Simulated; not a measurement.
# W2CO2 monolayer: phonon inputs changed, part 2 of 2

Aim: a phonon run on W2CO2 monolayer at the usual settings, then tests of other inputs against it.

DFT PBE, scalar-relativistic, plane waves, PAW; PAW set soft_1.

So far, highest frequency on the path or at a solved wavevector (cm⁻¹): step 3 (response at finite wavevector) 788.

## 4. Test: SCF threshold 0.001 eV

The change under test: SCF threshold 0.001 eV. Left out, the threshold of a response run is 1e-10 eV or tighter, since second derivatives need a tighter ground state than energies do; the typed value is looser. Against the base run the input also has a 2×2×1 q mesh, a 18×18×1 k mesh and a cap on SCF iterations.

The input, input.yaml:

```yaml
crystal:
  lattice:
    - [3.1120564748, 0.0, 0.0]
    - [-1.5560282374, 2.6951199652, 0.0]
    - [0.0, 0.0, 32.6]
  atoms:
    - { symbol: C, position: [0.0, 0.0, 0.3067484663] }
    - { symbol: W, position: [0.3333333333, 0.6666666667, 0.3406406811] }
    - { symbol: W, position: [0.6666666667, 0.3333333333, 0.2728562514] }
    - { symbol: O, position: [0.6666666667, 0.3333333333, 0.3754383219] }
    - { symbol: O, position: [0.3333333333, 0.6666666667, 0.2380586107] }
  periodic: [true, true, false]
kpoints:
  mp_grid: { grid: [18, 18, 1] }
hamiltonian:
  xc: pbe
  pseudopotentials: { kind: paw, paw: { folder: soft_1 } }
scf:
  occupations: { method: methfessel_paxton, width: 0.2 }
  max_iter: 50
  convergence: { dr2_threshold: 0.001 }
output:
  eigenvalues: true
phonons:
  method: dfpt
  qmesh: [2, 2, 1]
  temperatures: { t_max: 1000, t_step: 50 }
  qpath:
    path:
      - [0.0, 0.0, 0.0]
      - [0.5, 0.0, 0.0]
      - [0.33333333, 0.33333333, 0.0]
      - [0.0, 0.0, 0.0]
    npoints: 10
```

The run is started by

```
> dft run input.yaml --threads 4 --pin off --max-ram 16384MiB --backend cpu --events-out ev --progress --plain --runs-dir out
```

Numbers of over 12 decimals in the logs are rounded to 6 here.

Log:

```text
Warning: crystal.symmetry: narrowed to the stabiliser of the run's FFT grids — unitary ops 12 → 6. A phonons.method: dfpt run fills in the rows of the dynamical matrix that it does not solve by its symmetry operations, which is exact only for operations that map its FFT grids onto themselves: filled in by any other, the frequencies could depend on the order in which like atoms are typed, or, by more than the grids' own error, on where the crystal sits among the grids' points. Excluded: 6 operations. The run can therefore solve more perturbations, solve them on more k-points, or both, and cost more. [rest of the remark cut]
Engine: dft, aarch64-unknown-linux-gnu
Pseudopotentials: kind: paw
Pseudopotential: C, paw, valence charge 4, recommended cutoff 420 eV (normal), soft_1/C.paw
Pseudopotential: W, paw, valence charge 14, recommended cutoff 420 eV (normal), soft_1/W.paw
Pseudopotential: O, paw, valence charge 6, recommended cutoff 420 eV (normal), soft_1/O.paw
Functional definition: PBE
  parameter kappa = 0.804
  parameter beta = 0.066725
  exchange = pbe_x(kappa = kappa, mu = beta*pi^2/3)
  correlation = pbe_c(beta = beta)
Crystal: 5 atoms, lattice volume = 273.428 Å³
Basis set: ecut = 420 eV, 5317 PW (Γ), exchange–correlation on 48×48×450 points (8 copies of the dense FFT grid, shifted against one another)
Bands: 27, of which v1, the nominal top of the filled ones, is band 22 counted from 1 (21 counted from 0)
Symmetry: 12 space group operations
k-points: 37 of 324 (irreducible under 6 space group operations, time reversal used)
Non-local potential: C, projectors of the file, l = 0: 2, l = 1: 2, l = 2: 1
Non-local potential: W, projectors of the file, l = 0: 3, l = 1: 2, l = 2: 2, l = 3: 1
Non-local potential: O, projectors of the file, l = 0: 2, l = 1: 2, l = 2: 1
PAW form: soft (Blöchl's): semilocal exchange-correlation on the pseudo side does not see the compensation charge
PAW one-centre angular grid: C, 110 points (default); XC on 64 Gauss nodes
PAW one-centre angular grid: W, 590 points (default); XC on 64 Gauss nodes
PAW one-centre angular grid: O, 110 points (default); XC on 64 Gauss nodes
Initial density: superposition of atomic densities (neutral atoms: chi_scale 0, normalization atom)
Initial wavefunctions: pseudopotential atomic-orbital guess
Functional: x = pbe(κ = 0.804, μ = 0.219515), c = pbe(β = 0.066725)
SCF iter   1: F=—  HF=-22162.522546 eV  |F-HF|=—  |Δ(HF+E_count)|=         —  Δρ=7.98e-2  dr2=2.13e1  ethr=3.10e-3  ⟨swp⟩=12.6  Hψ=7679  notcnv=0
preconditioner: auto → LDOS  [metal: Δε(μ)=0.061 eV  Ē_g=11.010 eV  σ=0.200 eV  W_gap=0.26  n_scr=20 (ndim 8)  ℏωp=11.9 eV  f_vac=0.769  D(μ)=1.37/eV (n_scr^D=8)  β→1.0]
SCF iter   2: F=—  HF=-22161.260235 eV  |F-HF|=—  |Δ(HF+E_count)|=    1.26e0  S|Δr|=    0.00e0  Δρ=9.29e-2  dr2=2.20e1  ethr=3.10e-3  ⟨swp⟩=5.7  Hψ=4012  notcnv=0  defer=10
SCF iter   3: F=—  HF=-22157.044965 eV  |F-HF|=—  |Δ(HF+E_count)|=    4.22e0  S|Δr|=    0.00e0  Δρ=9.26e-3  dr2=2.81e-1  ethr=3.10e-3  ⟨swp⟩=5.2  Hψ=3571  notcnv=0
SCF iter   4: F=—  HF=-22156.992315 eV  |F-HF|=—  |Δ(HF+E_count)|=   5.27e-2  S|Δr|=    0.00e0  Δρ=1.38e-3  dr2=9.24e-3  ethr=6.38e-4  ⟨swp⟩=3.5  Hψ=2523  notcnv=0
SCF iter   5: F=—  HF=-22156.992048 eV  |F-HF|=—  |Δ(HF+E_count)|=   2.67e-4  S|Δr|=    0.00e0  Δρ=6.64e-4  dr2=1.28e-3  ethr=2.10e-5  ⟨swp⟩=3.6  Hψ=2331  notcnv=0
SCF iter   6: F=—  HF=-22156.991897 eV  |F-HF|=—  |Δ(HF+E_count)|=   1.51e-4  S|Δr|=    0.00e0  Δρ=1.62e-4  dr2=1.13e-4  ethr=2.91e-6  ⟨swp⟩=3.8  Hψ=2315  notcnv=0
SCF iter   7: F=-22156.991901 eV  HF=-22156.991899 eV  |F-HF|=1.25e-6  |Δ(HF+E_count)|=   2.75e-6  S|Δr|=    0.00e0  Δρ=2.86e-5  dr2=1.98e-6  ethr=2.57e-7  ⟨swp⟩=25.2  Hψ=16860  notcnv=0
SCF 1 converged in 7 iterations: F = -22156.991901 eV  dr2 = 1.98e-6
[...]
phonons: the bands overlap, so this run is a metal and interpolates without the dipole-dipole term. If the crystal is really an insulator or semiconductor, its LO-TO splitting is missing
NSCF: frozen V_eff on 37 k-points
NSCF: frozen V_eff on 91 k-points
DFPT response loops at q = (0, 0, 0) (fractional): preconditioner auto → none (partly filled bands, converged f_vac=0.778); β = 0.50; Broyden in place of MSR1
NSCF: frozen V_eff on 182 k-points
DFPT response loops at q = (0, -0.5, 0) (fractional): mixed as the last ones told, above
```

Elapsed: 4.6 min, on 4 threads of Arm Neoverse V1, shared host; peak memory 1.9 GiB.

Residual by cycle:

cycle, log10 residual and a bar from the least value:
```
        1        1.3 ##############################
        2        1.3 ##############################
        3       -0.6 ######################
        4       -2.0 ################
        5       -2.9 ############
        6       -3.9 #######
        7       -5.7
```

The run was cut off at its time limit.

After 7 cycles the residual stands at 2.0e-6.

The program's message: “Warning: r”

The fault put into the input: an SCF threshold too loose for phonons.

## 5. Test: listed wavevectors

The change under test: listed wavevectors. Wavevectors can be solved one by one, with no interpolation. Against the base run the input also has a 18×18×1 k mesh.

input.yaml, the sections that differ from step 4:

```yaml
scf:
  occupations: { method: methfessel_paxton, width: 0.2 }
phonons:
  method: dfpt
  qpoints: [[0.5, 0, 0], [0.5, 0.5, 0], [0.25, 0, 0]]
# crystal, kpoints, hamiltonian, output: as in step 4
```

Log:

```text
Warning: the 18x18x1 k mesh does not hold 1 of the 3 requested q, among them q = (0.25, 0, 0) of phonons.qpoints (the mesh's divisions times q: (4.5, 0, 0)), which it misses, and the deck smears. If the converged state has partly filled bands (fractional occupations, or a band filled at one k or k + q and empty at another: a metal; a gapped crystal whose smearing reaches a band edge, as Fermi-Dirac does for a gap under about twenty widths; or one whose k mesh leaves the Fermi level beyond a band edge at some k + q) the run will refuse this, after the SCF or at the pair pass of the first q whose k + q partners show such bands. [rest of the remark cut]
Warning: the 18x18x1 k mesh does not hold 1 of the 3 requested q, among them q = (0.25, 0, 0) of phonons.qpoints (the mesh's divisions times q: (4.5, 0, 0)), which it misses. Where each spin channel of the converged state fills one whole number of bands, its own, at every k and k + q (a gapped crystal under scf.occupations.method: fixed, without spin polarisation, is such a state), the run solves such a q all the sam [...]
Warning: crystal.symmetry: narrowed to the stabiliser of the run's FFT grids — unitary ops 12 → 6. A phonons.method: dfpt run fills in the rows of the dynamical matrix that it does not solve by its symmetry operations, which is exact only for operations that map its FFT grids onto themselves: filled in by any other, the frequencies could depend on the order in which like atoms are typed, or, by more than the grids' own error, on where the crystal sits among the grids' points. Excluded: 6 operations. The run can therefore solve more perturbations, solve them on more k-points, or both, and cost more. [rest of the remark cut]
Engine: dft, aarch64-unknown-linux-gnu
Pseudopotentials: kind: paw
Pseudopotential: C, paw, valence charge 4, recommended cutoff 420 eV (normal), soft_1/C.paw
Pseudopotential: W, paw, valence charge 14, recommended cutoff 420 eV (normal), soft_1/W.paw
Pseudopotential: O, paw, valence charge 6, recommended cutoff 420 eV (normal), soft_1/O.paw
Functional definition: PBE
  parameter kappa = 0.804
  parameter beta = 0.066725
  exchange = pbe_x(kappa = kappa, mu = beta*pi^2/3)
  correlation = pbe_c(beta = beta)
Crystal: 5 atoms, lattice volume = 273.428 Å³
Basis set: ecut = 420 eV (smoothed over ±3.0 %; plane waves to 437.0 eV, density to 1747.9 eV), 5691 PW (Γ), exchange–correlation on 48×48×450 points (8 copies of the dense FFT grid, shifted against one another)
Bands: 27, of which v1, the nominal top of the filled ones, is band 22 counted from 1 (21 counted from 0)
Symmetry: 12 space group operations
k-points: 91 of 324 (irreducible under 2 space group operations, time reversal used)
Non-local potential: C, projectors of the file, l = 0: 2, l = 1: 2, l = 2: 1
[...]
SCF iter   7: F=—  HF=-22156.991887 eV  |F-HF|=—  |Δ(HF+E_count)|=   1.63e-5  S|Δr|=    0.00e0  Δρ=2.79e-5  dr2=2.01e-6  ethr=2.41e-7  ⟨swp⟩=3.3  Hψ=4603  notcnv=0
SCF iter   8: F=—  HF=-22156.991717 eV  |F-HF|=—  |Δ(HF+E_count)|=   1.70e-4  S|Δr|=    0.00e0  Δρ=5.99e-6  dr2=9.37e-8  ethr=4.57e-9  ⟨swp⟩=3.9  Hψ=6646  notcnv=0
SCF iter   9: F=—  HF=-22156.991717 eV  |F-HF|=—  |Δ(HF+E_count)|=   1.53e-7  S|Δr|=    0.00e0  Δρ=1.09e-6  dr2=2.34e-9  ethr=2.13e-10  ⟨swp⟩=3.7  Hψ=5894  notcnv=0
SCF iter  10: F=—  HF=-22156.991717 eV  |F-HF|=—  |Δ(HF+E_count)|=   1.72e-8  S|Δr|=    0.00e0  Δρ=2.03e-7  dr2=1.48e-10  ethr=5.31e-12  ⟨swp⟩=3.8  Hψ=6391  notcnv=0
SCF iter  11: F=-22156.991717 eV  HF=-22156.991717 eV  |F-HF|=5.09e-11  |Δ(HF+E_count)|=   1.49e-9  S|Δr|=    0.00e0  Δρ=3.56e-8  dr2=2.19e-12  ethr=1.00e-12  ⟨swp⟩=17.1  Hψ=24740  notcnv=0
SCF 1 converged in 11 iterations: F = -22156.991717 eV  dr2 = 2.19e-12
[...]
DFPT response loops at Γ: preconditioner auto → none (partly filled bands, converged f_vac=0.778); β = 0.50; Broyden in place of MSR1
Step failed. What follows is not a result of the run: it is the report of the last solve that finished, which converged after 11 SCF iterations.
Free energy (F): -22156.991717 eV
Harris-Foulkes:  -22156.991717 eV  (|F-HF|=5.09e-11)
Internal energy: -22156.991666 eV  (E = F + TS)
E sigma→0 (E₀):  -22156.991704 eV
Entropy (-TS):   -0.000051 eV (-0.010 meV/atom)
Fermi energy:    -5.872624 eV
Step filling:    the computed levels leave a gap of 0.0398 eV = 0.2 smearing widths at the electron count; against every level under it full and every level over it empty, smearing changes F+E_penalty+E_count by -0.103 meV and its σ→0 estimate by -0.090 meV
--- Per-component energies (eV) ---
  E_band       = -1253.658034
  E_kinetic    = 1265.854370
  E_local      = -135185.929433  (includes V_loc(G=0)·N_el)
  E_nonlocal   = 76.987126
  E_hartree    = 66854.136111
  E_xc         = -725.073296
  E_vxc        = -702.738565  (∫ρ·V_xc dr)
  E_paw        = -17579.166042  (= ΣΔE_a)
  E_vpaw       = -416.105241  (= ΣTr[D̂ρ^β])
  E_aug_tail   = 0.001630  (compensation charges beyond the density's cutoff)
  E_ewald      = 63136.197868
  E_smearing   = -0.000051  (= −TS)
  E_closure    = 0.000000  (closes the sum)
  Σ components = -22156.991717   (vs F -22156.991717, Δ=0.00e0)
--- Band table (eV; the first three rows and the last of 91) ---
  k-point 0: bands = [... 18 lower, -8.6870, -8.6870, -8.4309, -8.4309, -6.6434, -5.1658, -5.1658, -4.4193, ... 1 higher]
  k-point 1: bands = [... 18 lower, -9.0968, -8.7066, -8.1254, -8.0165, -6.6115, -5.1180, -5.1169, -4.3549, ... 1 higher]
  k-point 2: bands = [... 18 lower, -9.5531, -8.6363, -8.0216, -7.5428, -6.4422, -5.0050, -4.9592, -4.1628, ... 1 higher]
  k-point 90: bands = [... 18 lower, -10.4358, -9.8253, -7.3509, -6.5935, -5.2274, -4.1434, -3.9759, -3.5792, ... 1 higher]
End of that report.
Error: the 18x18x1 k mesh cannot serve 1 of the 3 requested q, among them q = (0.25, 0, 0) of phonons.qpoints (the mesh's divisions times q: (4.5, 0, 0)), which it misses, and this state has partly filled bands (fractional occupations, or a band filled at one k or k + q and empty at another: a metal; a gapped crystal whose smearing reaches a band edge, as Fermi-Dirac does for a gap under about twenty widths; or one w [...]
```

The job ended after 21 s (4 threads; peak memory 1.7 GiB).

The run ended with an error after its SCF cycle had converged; no result of it is taken.

The program's message: “the 18x18x1 k mesh cannot serve 1 of the 3 requested q, among them q = (0.25, 0, 0) of phonons.qpoints (the mesh's divisions times q: (4.5, 0, 0)), which it misses, and this state has partly filled ba …”

## 6. Test: Fermi-Dirac smearing 0.25 eV

The change under test: Fermi-Dirac smearing 0.25 eV. Smearing changes how the states near the Fermi level or the gap screen a displacement. Against the base run the input also has a 2×2×1 q mesh and a 18×18×1 k mesh.

input.yaml: that of step 5 with these lines changed.

```diff
@@ -18,3 +18,3 @@
 scf:
-  occupations: { method: methfessel_paxton, width: 0.2 }
+  occupations: { method: fermi_dirac, width: 0.25 }
 output:
@@ -23,2 +23,10 @@
   method: dfpt
-  qpoints: [[0.5, 0, 0], [0.5, 0.5, 0], [0.25, 0, 0]]
+  qmesh: [2, 2, 1]
+  temperatures: { t_max: 1000, t_step: 50 }
+  qpath:
+    path:
+      - [0.0, 0.0, 0.0]
+      - [0.5, 0.0, 0.0]
+      - [0.33333333, 0.33333333, 0.0]
+      - [0.0, 0.0, 0.0]
+    npoints: 10
```

Log:

```text
Warning: crystal.symmetry: narrowed to the stabiliser of the run's FFT grids — unitary ops 12 → 6. A phonons.method: dfpt run fills in the rows of the dynamical matrix that it does not solve by its symmetry operations, which is exact only for operations that map its FFT grids onto themselves: filled in by any other, the frequencies could depend on the order in which like atoms are typed, or, by more than the grids' own error, on where the crystal sits among the grids' points. Excluded: 6 operations. The run can therefore solve more perturbations, solve them on more k-points, or both, and cost more. [rest of the remark cut]
band count auto-derived: 31 (N_el = 44.0; filled up to band 22; 27 by the electrons, moments and atoms)
Engine: dft, aarch64-unknown-linux-gnu
Pseudopotentials: kind: paw
Pseudopotential: C, paw, valence charge 4, recommended cutoff 420 eV (normal), soft_1/C.paw
Pseudopotential: W, paw, valence charge 14, recommended cutoff 420 eV (normal), soft_1/W.paw
Pseudopotential: O, paw, valence charge 6, recommended cutoff 420 eV (normal), soft_1/O.paw
Functional definition: PBE
  parameter kappa = 0.804
  parameter beta = 0.066725
  exchange = pbe_x(kappa = kappa, mu = beta*pi^2/3)
  correlation = pbe_c(beta = beta)
Crystal: 5 atoms, lattice volume = 273.428 Å³
Basis set: ecut = 420 eV, 5317 PW (Γ), exchange–correlation on 48×48×450 points (8 copies of the dense FFT grid, shifted against one another)
Bands: 31, of which v1, the nominal top of the filled ones, is band 22 counted from 1 (21 counted from 0)
Symmetry: 12 space group operations
k-points: 37 of 324 (irreducible under 6 space group operations, time reversal used)
Non-local potential: C, projectors of the file, l = 0: 2, l = 1: 2, l = 2: 1
Non-local potential: W, projectors of the file, l = 0: 3, l = 1: 2, l = 2: 2, l = 3: 1
Non-local potential: O, projectors of the file, l = 0: 2, l = 1: 2, l = 2: 1
PAW form: soft (Blöchl's): semilocal exchange-correlation on the pseudo side does not see the compensation charge
PAW one-centre angular grid: C, 110 points (default); XC on 64 Gauss nodes
PAW one-centre angular grid: W, 590 points (default); XC on 64 Gauss nodes
PAW one-centre angular grid: O, 110 points (default); XC on 64 Gauss nodes
Initial density: superposition of atomic densities (neutral atoms: chi_scale 0, normalization atom)
Initial wavefunctions: pseudopotential atomic-orbital guess
Functional: x = pbe(κ = 0.804, μ = 0.219515), c = pbe(β = 0.066725)
SCF iter   1: F=—  HF=-22162.644114 eV  |F-HF|=—  |Δ(HF+E_count)|=         —  Δρ=7.97e-2  dr2=2.12e1  ethr=3.10e-3  ⟨swp⟩=12.5  Hψ=9146  notcnv=0
preconditioner: auto → LDOS  [metal: Δε(μ)=0.061 eV  Ē_g=12.669 eV  σ=0.250 eV  W_gap=0.06  n_scr=20 (ndim 8)  ℏωp=11.9 eV  f_vac=0.769  D(μ)=1.18/eV (n_scr^D=8)  β→1.0]
SCF iter   2: F=—  HF=-22162.823051 eV  |F-HF|=—  |Δ(HF+E_count)|=   1.79e-1  Δρ=1.07e-1  dr2=3.14e1  ethr=3.10e-3  ⟨swp⟩=6.2  Hψ=4802  notcnv=0
SCF iter   3: F=—  HF=-22157.175789 eV  |F-HF|=—  |Δ(HF+E_count)|=    5.65e0  Δρ=1.03e-2  dr2=1.22e-1  ethr=3.10e-3  ⟨swp⟩=4.4  Hψ=3821  notcnv=0
SCF iter   4: F=—  HF=-22157.163874 eV  |F-HF|=—  |Δ(HF+E_count)|=   1.19e-2  Δρ=2.11e-3  dr2=1.43e-2  ethr=2.77e-4  ⟨swp⟩=3.4  Hψ=3303  notcnv=0
SCF iter   5: F=—  HF=-22157.161218 eV  |F-HF|=—  |Δ(HF+E_count)|=   2.66e-3  Δρ=6.49e-4  dr2=1.10e-3  ethr=3.25e-5  ⟨swp⟩=4.1  Hψ=2856  notcnv=0
SCF iter   6: F=—  HF=-22157.161175 eV  |F-HF|=—  |Δ(HF+E_count)|=   4.25e-5  Δρ=2.73e-4  dr2=3.18e-4  ethr=2.51e-6  ⟨swp⟩=3.5  Hψ=2676  notcnv=0
SCF iter   7: F=—  HF=-22157.161154 eV  |F-HF|=—  |Δ(HF+E_count)|=   2.14e-5  Δρ=8.38e-5  dr2=3.61e-5  ethr=7.23e-7  ⟨swp⟩=2.2  Hψ=1672  notcnv=0
SCF iter   8: F=—  HF=-22157.161149 eV  |F-HF|=—  |Δ(HF+E_count)|=   4.47e-6  Δρ=1.48e-5  dr2=1.19e-6  ethr=8.20e-8  ⟨swp⟩=2.9  Hψ=2252  notcnv=0
SCF iter   9: F=—  HF=-22157.160983 eV  |F-HF|=—  |Δ(HF+E_count)|=   1.66e-4  Δρ=6.78e-6  dr2=1.78e-7  ethr=2.72e-9  ⟨swp⟩=3.5  Hψ=2841  notcnv=0
SCF iter  10: F=—  HF=-22157.160983 eV  |F-HF|=—  |Δ(HF+E_count)|=   1.38e-8  Δρ=3.03e-6  dr2=4.10e-8  ethr=4.05e-10  ⟨swp⟩=3.2  Hψ=2433  notcnv=0
SCF iter  11: F=—  HF=-22157.160983 eV  |F-HF|=—  |Δ(HF+E_count)|=   1.95e-9  Δρ=4.17e-7  dr2=4.42e-10  ethr=9.31e-11  ⟨swp⟩=3.8  Hψ=2675  notcnv=0
SCF iter  12: F=—  HF=-22157.160983 eV  |F-HF|=—  |Δ(HF+E_count)|=  9.06e-10  Δρ=9.06e-8  dr2=1.54e-11  ethr=1.00e-12  ⟨swp⟩=4.9  Hψ=3454  notcnv=0
SCF iter  13: F=-22157.160983 eV  HF=-22157.160983 eV  |F-HF|=8.00e-11  |Δ(HF+E_count)|=   1.68e-9  Δρ=1.49e-8  dr2=5.04e-13  ethr=1.00e-12  ⟨swp⟩=19.5  Hψ=9973  notcnv=0
SCF 1 converged in 13 iterations: F = -22157.160983 eV  dr2 = 5.04e-13
[...]
phonons: the bands overlap, so this run is a metal and interpolates without the dipole-dipole term. If the crystal is really an insulator or semiconductor, its LO-TO splitting is missing
NSCF: frozen V_eff on 37 k-points
NSCF: frozen V_eff on 91 k-points
DFPT response loops at q = (0, 0, 0) (fractional): preconditioner auto → none (partly filled bands, converged f_vac=0.778); β = 0.50; Broyden in place of MSR1
NSCF: frozen V_eff on 182 k-points
DFPT response loops at q = (0, -0.5, 0) (fractional): mixed as the last ones told, above
```

Run time: 4.6 min. Hardware: 4 threads; peak memory 2.1 GiB.

The run was cut off at the time limit after its SCF cycle had converged; no result of it is taken.

The program's message: “Warning: r”

## 7. Outcome

```yaml
highest_optical_mode_at_the_zone_centre_no_lo_to_term_base: 778 cm⁻¹
lowest_optical_zone_centre_mode_base: 129 cm⁻¹
```

**Reading.** With SCF threshold 0.001 eV the run was stopped at its time limit after 276 s, which says nothing on the setting. With listed wavevectors the run ended with an error. With Fermi-Dirac smearing 0.25 eV the run was stopped at its time limit after 276 s, which says nothing on the setting. The base run itself has imaginary modes: it ran to its end, but the structure is not a minimum. With no gap, or one that is small against the smearing, the frequencies hang on the k mesh and the smearing, most of all near Kohn anomalies. In a sheet or slab the interpolated bending branch near Γ is rough, since the rotational sum rule isn't imposed. Spin-orbit coupling is left out, which can matter for the heavy elements here. The starting cell was built on a prototype and not taken from a measurement. These are harmonic frequencies at zero temperature: anharmonic shifts, linewidths and thermal expansion are left out.

[Logs are printed without paths, hosts, clocks, repeated set-up lines and the standing remarks that a program may print on its own settings, such as how far it seeks lower states.]

[Hosts, paths, dates, database ids (printed as entryN), source tags and the programs' standing remarks are cut or masked in the printed files.]
